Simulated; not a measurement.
## C(111) with OH on 25 % of the top atoms and H on the rest: bands and core levels

Aim: core-level components, unfolded bands and work function of C(111) with OH on 25 % of the top atoms and H on the rest.

Program: an electronic-structure code. Level of theory: DFT, PBE, plane-wave PAW, scalar-relativistic; PAW set soft_1. Results are calculated unless marked as measured.

## Step 1: Starting point

The cell holds 33 atoms: 8 H, 1 O and 24 C. Its edges and angles: a = 5.044 Å, b = 5.044 Å, c = 21.514 Å, α = 90.0°, β = 90.0°, γ = 60.0°. It derives from C. How the cell was made: terminated face; group: OH; share of top atoms: 0.25; rest: H; oxygen in back bonds: 0; lower face: H. Regions: ad, 5 atoms (1 O and 4 H); L1, 4 atoms (4 C); L2, 4 atoms (4 C); L3, 4 atoms (4 C); mid, 4 atoms (4 C); rest, 12 atoms (8 C and 4 H). Vacuum lies along c.

## Step 2: Relaxation

Levels and vacuum steps follow bond lengths, so the atoms are relaxed first. 12 atoms are held to stand for the bulk. A dipole correction cancels the field between unlike faces.

The input, input.yaml:

```yaml
crystal:
  lattice:
    - [5.044499777, 0.0, 0.0]
    - [2.5222498885, 4.3686649563, 0.0]
    - [0.0, 0.0, 21.5136689229]
  atoms:
    - { symbol: H, position: [0.174447426, 0.0, 0.674625466] }
    - { symbol: O, position: [0.0, 0.0, 0.656032636] }
    - { symbol: H, position: [0.5, 0.0, 0.639763909] }
    - { symbol: H, position: [0.0, 0.5, 0.639763909] }
    - { symbol: H, position: [0.5, 0.5, 0.639763909] }
    - { symbol: C, position: [0.0, 0.0, 0.592352191] }
    - { symbol: C, position: [0.5, 0.0, 0.592352191] }
    - { symbol: C, position: [0.0, 0.5, 0.592352191] }
    - { symbol: C, position: [0.5, 0.5, 0.592352191] }
    - { symbol: C, position: [0.833333333, 0.333333333, 0.568420796] }
    - { symbol: C, position: [0.333333333, 0.333333333, 0.568420796] }
    - { symbol: C, position: [0.833333333, 0.833333333, 0.568420796] }
    - { symbol: C, position: [0.333333333, 0.833333333, 0.568420796] }
    - { symbol: C, position: [0.833333333, 0.333333333, 0.496626612] }
    - { symbol: C, position: [0.333333333, 0.333333333, 0.496626612] }
    - { symbol: C, position: [0.833333333, 0.833333333, 0.496626612] }
    - { symbol: C, position: [0.333333333, 0.833333333, 0.496626612] }
    - { symbol: C, position: [0.166666667, 0.166666667, 0.472695217] }
    - { symbol: C, position: [0.666666667, 0.166666667, 0.472695217] }
    - { symbol: C, position: [0.166666667, 0.666666667, 0.472695217] }
    - { symbol: C, position: [0.666666667, 0.666666667, 0.472695217] }
    - { symbol: C, position: [0.166666667, 0.166666667, 0.400901033] }
    - { symbol: C, position: [0.666666667, 0.166666667, 0.400901033] }
    - { symbol: C, position: [0.166666667, 0.666666667, 0.400901033] }
    - { symbol: C, position: [0.666666667, 0.666666667, 0.400901033] }
    - { symbol: C, position: [0.0, 0.0, 0.376969639] }
    - { symbol: C, position: [0.5, 0.0, 0.376969639] }
    - { symbol: C, position: [0.0, 0.5, 0.376969639] }
    - { symbol: C, position: [0.5, 0.5, 0.376969639] }
    - { symbol: H, position: [0.0, 0.0, 0.325374534] }
    - { symbol: H, position: [0.5, 0.0, 0.325374534] }
    - { symbol: H, position: [0.0, 0.5, 0.325374534] }
    - { symbol: H, position: [0.5, 0.5, 0.325374534] }
kpoints:
  mp_grid: { grid: [6, 6, 1] }
scf:
  occupations: { method: fermi_dirac, width: 0.02 }
  n_extra_bands: 23
hamiltonian:
  xc: pbe
  pseudopotentials: { kind: paw, paw: { folder: soft_1 } }
output:
  forces: true
  write_potential: true
  volumetric_format: []
efield:
  axis: 3
  dipole_correction: true
relax:
  f_tol: 0.03
  max_steps: 70
  constraints: [{ sites: [21, 22, 23, 24, 25, 26, 27, 28, 29, 30, 31, 32] }]
```

The run is started by

```sh
$ dft run input.yaml --threads 4 --pin off --max-ram 11264MiB --backend cpu --events-out ev --progress --plain --runs-dir out
```

Numbers of over 12 decimals in the logs are rounded to 6 here.

The program printed:

```text
scf.n_extra_bands = 23 over 55 filled bands (N_el = 110.0): the run solves 78 bands
Engine: dft, x86_64-unknown-linux-gnu
Pseudopotentials: kind: paw
Pseudopotential: H, paw, valence charge 1, recommended cutoff 420 eV (normal), soft_1/H.paw
Pseudopotential: O, paw, valence charge 6, recommended cutoff 420 eV (normal), soft_1/O.paw
Pseudopotential: C, paw, valence charge 4, recommended cutoff 420 eV (normal), soft_1/C.paw
Functional definition: PBE
  parameter kappa = 0.804
  parameter beta = 0.066725
  exchange = pbe_x(kappa = kappa, mu = beta*pi^2/3)
  correlation = pbe_c(beta = beta)
Crystal: 33 atoms, lattice volume = 474.112 Å³
Basis set: ecut = 420 eV, 9317 PW (Γ), exchange–correlation on 72×72×288 points (8 copies of the dense FFT grid, shifted against one another)
Bands: 78, of which v1, the nominal top of the filled ones, is band 55 counted from 1 (54 counted from 0)
Symmetry: 1 space group operations
Space group: P1 (ITA 1), of the structure as read, at distance tolerance 7.8e-5 Å
k-points: 20 of 36 (time reversal used)
Non-local potential: H, projectors of the file, l = 0: 2, l = 1: 1
Non-local potential: O, projectors of the file, l = 0: 2, l = 1: 2, l = 2: 1
Non-local potential: C, projectors of the file, l = 0: 2, l = 1: 2, l = 2: 1
PAW form: soft (Blöchl's): semilocal exchange-correlation on the pseudo side does not see the compensation charge
PAW one-centre angular grid: H, 110 points (default); XC on 64 Gauss nodes
PAW one-centre angular grid: O, 110 points (default); XC on 64 Gauss nodes
PAW one-centre angular grid: C, 110 points (default); XC on 64 Gauss nodes
Initial density: superposition of atomic densities (neutral atoms: chi_scale 0, normalization atom)
Initial wavefunctions: pseudopotential atomic-orbital guess
Functional: x = pbe(κ = 0.804, μ = 0.219515), c = pbe(β = 0.066725)
SCF iter   1: F=—  HF=-6727.245837 eV  |F-HF|=—  |Δ(HF+E_count)|=         —  Δρ=9.15e-2  dr2=3.53e1  ethr=3.10e-3  p=-0.000 e·Å  D=-2.14e-7 V/Å  ΔV_dip=0.00 eV  dr2_dipole=2.03e-2  V_vac-E_F(+/−)=7.07/7.07 eV  ⟨swp⟩=9.4  Hψ=10058  notcnv=0  defer=149
efield: sawtooth ramp at fractional position 0.9500 (placed from the atoms, in the widest stretch of the axis that holds none; the zero of the levels goes with the place), width 0.1000; the density the first Hamiltonian is built on has a dipole p = -0.000 e·Å; the dipole correction subtracts the counter field D = -2.14e-7 V/Å, which shifts the + side's vacuum level by +0.00 eV against the − side's; the planar-averaged density in the ramp window peaks in size at 3.2e-6 e/Å³
preconditioner: auto → Resta (q_TF=auto, 2.139 Å⁻¹)  ε∞=2.1  [insulator: Δε(μ)=5.985 eV  Ē_g=16.693 eV  σ=0.020 eV  W_gap=1.00  n_scr=80 (ndim 8)  ℏωp=17.9 eV  f_vac=0.554  D(μ)=0.00/eV (n_scr^D=0)  ε∞_Penn≈2.1  vacuum switching on, ρ_ref=2.0e-2 e/Å³]
SCF iter   2: F=—  HF=-6716.698411 eV  |F-HF|=—  |Δ(HF+E_count)|=    1.05e1  Δρ=4.25e-2  dr2=6.18e0  ethr=3.10e-3  p=-0.090 e·Å  D=-3.42e-2 V/Å  ΔV_dip=0.74 eV  dr2_dipole=1.17e-2  V_vac-E_F(+/−)=4.22/3.49 eV  ⟨swp⟩=6.5  Hψ=3668  notcnv=0  defer=349
SCF iter   3: F=—  HF=-6714.999027 eV  |F-HF|=—  |Δ(HF+E_count)|=    1.70e0  Δρ=1.17e-2  dr2=5.15e-1  ethr=3.10e-3  p=0.040 e·Å  D=1.53e-2 V/Å  ΔV_dip=-0.33 eV  dr2_dipole=2.71e-2  V_vac-E_F(+/−)=2.39/2.72 eV  ⟨swp⟩=12.3  Hψ=5219  notcnv=0  defer=364
SCF iter   4: F=—  HF=-6714.905380 eV  |F-HF|=—  |Δ(HF+E_count)|=   9.36e-2  Δρ=3.68e-3  dr2=4.01e-2  ethr=4.69e-4  p=-0.052 e·Å  D=-1.98e-2 V/Å  ΔV_dip=0.43 eV  dr2_dipole=3.96e-3  V_vac-E_F(+/−)=2.57/2.14 eV  ⟨swp⟩=8.8  Hψ=3486  notcnv=0  defer=373
SCF iter   5: F=—  HF=-6714.907293 eV  |F-HF|=—  |Δ(HF+E_count)|=   1.91e-3  Δρ=1.06e-3  dr2=3.48e-3  ethr=3.64e-5  p=-0.017 e·Å  D=-6.54e-3 V/Å  ΔV_dip=0.14 eV  dr2_dipole=2.77e-4  V_vac-E_F(+/−)=2.39/2.25 eV  ⟨swp⟩=6.9  Hψ=3199  notcnv=0  defer=376
SCF iter   6: F=—  HF=-6714.909166 eV  |F-HF|=—  |Δ(HF+E_count)|=   1.87e-3  Δρ=3.13e-4  dr2=4.25e-4  ethr=3.17e-6  p=-0.027 e·Å  D=-1.03e-2 V/Å  ΔV_dip=0.22 eV  dr2_dipole=8.97e-5  V_vac-E_F(+/−)=2.44/2.22 eV  ⟨swp⟩=5.3  Hψ=2814  notcnv=0  defer=364
SCF iter   7: F=—  HF=-6714.909429 eV  |F-HF|=—  |Δ(HF+E_count)|=   2.62e-4  Δρ=1.07e-4  dr2=5.09e-5  ethr=3.86e-7  p=-0.021 e·Å  D=-8.20e-3 V/Å  ΔV_dip=0.18 eV  dr2_dipole=7.44e-6  V_vac-E_F(+/−)=2.41/2.24 eV  ⟨swp⟩=3.2  Hψ=2670  notcnv=0  defer=359
SCF iter   8: F=-6714.909456 eV  HF=-6714.909453 eV  |F-HF|=3.03e-6  |Δ(HF+E_count)|=   2.47e-5  Δρ=3.34e-5  dr2=2.68e-6  ethr=2.05e-8  p=-0.023 e·Å  D=-8.63e-3 V/Å  ΔV_dip=0.19 eV  dr2_dipole=3.25e-8  V_vac-E_F(+/−)=2.42/2.23 eV  ⟨swp⟩=12.0  Hψ=14924  notcnv=0
SCF 1 converged in 8 iterations: F = -6714.909456 eV  dr2 = 2.68e-6
  greatest PAW one-centre occupation: 0.862 electrons in one spin orbital (limit 2), on the O atom at site 1 (counted from 0), in its partial waves of l = 0
relax step   1: F+E_penalty+E_count = -6714.90945640 eV  Δ(F+E_penalty+E_count) = +0.000e0 eV  max|allowed force component| = 3.881e0 eV/Å  Δτ_max = 0.0000 Å  (8 SCF iters, dr2 threshold 2.25e-5 eV, accepted)
Initial density: handed on by an earlier stage of this run
Initial wavefunctions: those handed on with the density
iter 1 solved again at ethr=1.28e-4 eV; its pass at ethr=3.10e-3 eV (dr2=1.41e-1 eV) is discarded
SCF iter   1: F=—  HF=-6715.379028 eV  |F-HF|=—  |Δ(HF+E_count)|=         —  Δρ=8.19e-3  dr2=1.38e-1  ethr=1.28e-4  p=-0.023 e·Å  D=-8.63e-3 V/Å  ΔV_dip=0.19 eV  dr2_dipole=3.60e-5  V_vac-E_F(+/−)=2.43/2.24 eV  ⟨swp⟩=4.6  Hψ=6731  notcnv=0  defer=362
efield: sawtooth ramp at fractional position 0.9500 (handed on by an earlier solve), width 0.1000; the density the first Hamiltonian is built on has a dipole p = -0.023 e·Å; the dipole correction subtracts the counter field D = -8.63e-3 V/Å, which shifts the + side's vacuum level by +0.19 eV against the − side's; the planar-averaged density in the ramp window peaks in size at 5.2e-6 e/Å³
preconditioner: auto → Resta (q_TF=auto, 2.139 Å⁻¹)  ε∞=2.3  [insulator: Δε(μ)=2.779 eV  Ē_g=15.474 eV  σ=0.020 eV  W_gap=1.00  n_scr=80 (ndim 8)  ℏωp=17.9 eV  f_vac=0.578  D(μ)=0.00/eV (n_scr^D=0)  ε∞_Penn≈2.3  vacuum switching on, ρ_ref=1.7e-2 e/Å³]
SCF iter   2: F=—  HF=-6715.350660 eV  |F-HF|=—  |Δ(HF+E_count)|=   2.84e-2  Δρ=3.68e-3  dr2=2.30e-2  ethr=1.26e-4  p=-0.025 e·Å  D=-9.73e-3 V/Å  ΔV_dip=0.21 eV  dr2_dipole=3.03e-4  V_vac-E_F(+/−)=2.46/2.25 eV  ⟨swp⟩=5.0  Hψ=2593  notcnv=0  defer=357
[...]
preconditioner: auto → Resta (q_TF=auto, 2.139 Å⁻¹)  ε∞=2.4  [insulator: Δε(μ)=2.863 eV  Ē_g=15.139 eV  σ=0.020 eV  W_gap=1.00  n_scr=80 (ndim 8)  ℏωp=17.9 eV  f_vac=0.577  D(μ)=0.00/eV (n_scr^D=0)  ε∞_Penn≈2.4  vacuum switching on, ρ_ref=1.7e-2 e/Å³]
SCF iter   2: F=—  HF=-6715.433024 eV  |F-HF|=—  |Δ(HF+E_count)|=   5.37e-5  Δρ=1.01e-5  dr2=3.51e-7  ethr=1.27e-9  p=-0.064 e·Å  D=-2.43e-2 V/Å  ΔV_dip=0.52 eV  dr2_dipole=4.20e-9  V_vac-E_F(+/−)=2.77/2.24 eV  ⟨swp⟩=2.0  Hψ=2302  notcnv=0  defer=350
SCF iter   3: F=-6715.433025 eV  HF=-6715.433025 eV  |F-HF|=5.18e-8  |Δ(HF+E_count)|=   2.48e-7  Δρ=4.80e-6  dr2=9.41e-8  ethr=9.09e-11  p=-0.064 e·Å  D=-2.44e-2 V/Å  ΔV_dip=0.52 eV  dr2_dipole=2.16e-9  V_vac-E_F(+/−)=2.77/2.24 eV  ⟨swp⟩=10.3  Hψ=10979  notcnv=0
SCF 12 converged in 3 iterations: F = -6715.433025 eV  dr2 = 9.41e-8
relax step  12: F+E_penalty+E_count = -6715.43302459 eV  Δ(F+E_penalty+E_count) = -3.706e-7 eV  max|allowed force component| = 9.714e-3 eV/Å  Δτ_max = 0.0000 Å  (3 SCF iters, accepted)
NSCF: frozen V_eff on 20 k-points
the band table was solved once a step of the walk had ended and its energy, with any forces and stress, was formed, with the checks that follow a solve (12183 applications of the Hamiltonian). They found nothing against the state; the energy, forces and stress were not computed again (output.eigenvalues in the input reference)
WARN: The output density's exchange-correlation potential varies sharply where the density is thin. Do not read a vacuum level from v_tot or v_xc, or from such a field of the output density. On a cell that repeats whose density bears no net charge and no dipole along the vacuum's axis use v_es (v_loc + v_h of the components); under efield.dipole_correction with no amplitude use v_es + v_field, which holds any externa [...]
SCF converged after 3 iterations
Free energy (F): -6715.433025 eV
Harris-Foulkes:  -6715.433025 eV  (|F-HF|=5.18e-8)
Internal energy: -6715.433025 eV  (E = F + TS)
E sigma→0 (E₀):  -6715.433025 eV
Fermi energy:    2.775150 eV
Dipole field:    D = -0.024311 V/Å  (p = -0.063698 e·Å, saw-weighted, corrected)
Work function:   Φ+ = 2.7658 eV   Φ− = 2.2427 eV
Levels:          The Fermi level and band energies are counted from a zero that moves with the ramp; work functions are not
--- Per-component energies (eV) ---
  E_band       = -780.591224
  E_kinetic    = 2431.080856
  E_local      = -81475.105355  (includes V_loc(G=0)·N_el)
  E_nonlocal   = 608.346703
  E_hartree    = 39742.294720
  E_xc         = -1285.950542
  E_vxc        = -1594.423959  (∫ρ·V_xc dr)
  E_paw        = -2567.252747  (= ΣΔE_a)
  E_vpaw       = -234.750307  (= ΣTr[D̂ρ^β])
  E_aug_tail   = -0.007254  (compensation charges beyond the density's cutoff)
  E_efield     = 0.000774  (sawtooth field / dipole correction)
  E_vefield    = -0.317271  (∫n·V_field dr)
  E_ewald      = 35831.159820
  E_smearing   = -0.000000  (= −TS)
  E_closure    = -0.000000  (closes the sum)
  Σ components = -6715.433025   (vs F -6715.433025, Δ=0.00e0)
--- Forces (eV/Å), atoms counted from 1 ---
  atom   1  H      0.00086712     0.00386604     0.00323573
  atom   2  O     -0.00145457    -0.00027892    -0.00971431
  atom   3  H     -0.00215567     0.00193036     0.00505378
  atom   4  H      0.00071642    -0.00166452     0.00385652
  atom   5  H      0.00217453     0.00045898     0.00516595
  atom   6  C     -0.00008808    -0.00031602    -0.00014117
  atom   7  C     -0.00014113     0.00001530    -0.00038738
  atom   8  C     -0.00026918    -0.00063777     0.00080548
  atom   9  C      0.00036596     0.00007102    -0.00125604
  atom  10  C     -0.00067895     0.00047073    -0.00077420
  atom  11  C      0.00038749     0.00038977    -0.00062791
  atom  12  C     -0.00234086    -0.00092708    -0.00071160
  atom  13  C      0.00015214    -0.00044859    -0.00091580
  atom  14  C     -0.00043060    -0.00016453    -0.00117101
  atom  15  C      0.00019766    -0.00014816    -0.00134089
  atom  16  C      0.00128169     0.00045770    -0.00059199
  atom  17  C     -0.00047240    -0.00033143    -0.00105728
  atom  18  C      0.00004279    -0.00031881    -0.00071040
  atom  19  C     -0.00013005    -0.00009010    -0.00008480
  atom  20  C     -0.00000896    -0.00009986    -0.00000382
  atom  21  C     -0.00018037    -0.00010001     0.00074052
  atom  22  C     -0.01123513    -0.00839997    -0.90417015
  atom  23  C      0.00996293    -0.00676202    -0.90353087
  atom  24  C      0.00081311     0.01122355    -0.90216408
  atom  25  C      0.00165539     0.00126005    -0.83859079
  atom  26  C      0.00069782     0.00049879     0.76270675
  atom  27  C     -0.00055328     0.00108039     0.77981550
  atom  28  C      0.00058512    -0.00104916     0.78097076
  atom  29  C      0.00000543    -0.00010129     0.78233702
  atom  30  H     -0.00042065    -0.00036774     0.10964362
  atom  31  H      0.00030102    -0.00116044     0.11097420
  atom  32  H     -0.00075927     0.00074949     0.11111374
  atom  33  H      0.00123266     0.00066739     0.11149421
  max |Σ_I F_I| component: 2.27e-4 eV/Å
--- Band table (eV; the first three rows and the last of 20) ---
  k-point 0: bands = [... 51 lower, 0.2625, 0.3311, 1.3135, 1.3416, 4.2044, 4.4788, 5.5913, 6.3433, ... 19 higher]
  k-point 1: bands = [... 51 lower, -0.1619, -0.0226, 0.6348, 1.0623, 4.3763, 4.6398, 5.7809, 6.5006, ... 19 higher]
  k-point 2: bands = [... 51 lower, -0.8572, -0.6676, -0.2151, 0.4133, 4.8666, 5.0942, 6.3200, 6.4091, ... 19 higher]
  k-point 19: bands = [... 51 lower, -0.7053, -0.6175, -0.3619, -0.1928, 5.6042, 5.6215, 5.7229, 6.4144, ... 19 higher]
--- Relaxed structure (12 steps of the walk, 10 accepted, 0 SCFs on fresh bases) ---
  F+E_penalty+E_count = -6715.43302459 eV   max|allowed force component| = 9.714e-3 eV/Å
  atoms:
    - { symbol: H, position: [0.099528, 0.085513, 0.675961] }
    - { symbol: O, position: [-0.011000, -0.010685, 0.659464] }
    - { symbol: H, position: [0.505794, -0.000399993, 0.642852] }
    - { symbol: H, position: [-0.000433438, 0.505124, 0.642842] }
    - { symbol: H, position: [0.499490, 0.498841, 0.642838] }
    - { symbol: C, position: [-0.000508918, -0.000658869, 0.592550] }
    - { symbol: C, position: [0.499575, 0.000335153, 0.591505] }
    - { symbol: C, position: [0.000403464, 0.499437, 0.591513] }
    - { symbol: C, position: [0.499797, 0.499593, 0.591651] }
    - { symbol: C, position: [0.832720, 0.333665, 0.568910] }
    - { symbol: C, position: [0.333371, 0.333308, 0.568640] }
    - { symbol: C, position: [0.833053, 0.832876, 0.568838] }
    - { symbol: C, position: [0.333783, 0.832566, 0.568931] }
    - { symbol: C, position: [0.833697, 0.332661, 0.496736] }
    - { symbol: C, position: [0.333311, 0.333259, 0.496622] }
    - { symbol: C, position: [0.833669, 0.833636, 0.496708] }
    - { symbol: C, position: [0.332707, 0.833659, 0.496742] }
    - { symbol: C, position: [0.166662, 0.166633, 0.472725] }
    - { symbol: C, position: [0.666665, 0.166698, 0.472730] }
    - { symbol: C, position: [0.166731, 0.666630, 0.472734] }
    - { symbol: C, position: [0.666673, 0.666637, 0.472896] }
    - { symbol: C, position: [0.166667, 0.166667, 0.400901033] }
    - { symbol: C, position: [0.666667, 0.166667, 0.400901033] }
    - { symbol: C, position: [0.166666667, 0.666667, 0.400901033] }
    - { symbol: C, position: [0.666667, 0.666667, 0.400901033] }
    - { symbol: C, position: [0.0, 0.0, 0.376969639] }
    - { symbol: C, position: [0.5, 0.0, 0.376969639] }
    - { symbol: C, position: [-5.551115123125783e-17, 0.500000, 0.376969639] }
    - { symbol: C, position: [0.500000, 0.500000, 0.376969639] }
    - { symbol: H, position: [0.0, 0.0, 0.325374534] }
    - { symbol: H, position: [0.5, 0.0, 0.325374534] }
    - { symbol: H, position: [-5.551115123125783e-17, 0.500000, 0.325374534] }
    - { symbol: H, position: [0.500000, 0.500000, 0.325374534] }
```

Elapsed: 6.5 min, on 4 threads of Intel Xeon at 2.50GHz (Skylake/Cascade Lake), shared host; peak memory 1.3 GiB; 20 min of CPU time.

The steps of the relaxation:

```tsv
step	energy less that of the first step (eV)	largest force component (eV/Å)
1	0.0000	3.8811
2	-0.4399	1.1226
3	-0.5101	0.4347
4	-0.5163	0.0854
5	-0.5197	0.1263
6	-0.4699	1.6936
7	-0.5223	0.0224
8	-0.5219	0.3223
9	-0.5230	0.0294
10	-0.5232	0.1263
11	-0.5236	0.0095
12	-0.5236	0.0097
```

Relaxation steps 6, 8 were tried and not accepted.

The atoms that moved most (Å):

```tsv
atom	dx	dy	dz	length
H1	-0.162	0.374	0.029	0.408
O2	-0.082	-0.047	0.074	0.120
H3	0.028	-0.002	0.066	0.072
H4	0.011	0.022	0.066	0.071
H5	-0.005	-0.005	0.066	0.067
C7	-0.001	0.001	-0.018	0.018
C8	0.001	-0.002	-0.018	0.018
C9	-0.002	-0.002	-0.015	0.015
```

This step gave:

| Property | Result |
| --- | --- |
| free energy | -6715.4330 eV |
| Fermi energy | 2.775 eV |
| symmetry operations | 1 |
| gap on the k-mesh | 2.863 eV |
| ionisation potential, upper face | 4.200 eV |
| upper vacuum level less the lowest empty level (Kohn–Sham affinity) | 1.337 eV |
| ionisation potential, lower face | 3.676 eV |

The relaxation ends 16 meV an atom lower, with a largest force component of 0.0097 eV/Å on the free atoms.

(Part 1 of 4 ends here.)

[Logs are printed without paths, hosts, clocks, repeated set-up lines and the standing remarks that a program may print on its own settings, such as how far it seeks lower states.]

[Hosts, paths, dates, database ids (printed as entryN), source tags and the programs' standing remarks are cut or masked in the printed files.]

[Maps of the electrostatic potential energy from the program leave out the sawtooth potential of an applied field or a dipole correction, so their vacuum need not be flat; work functions include it.]
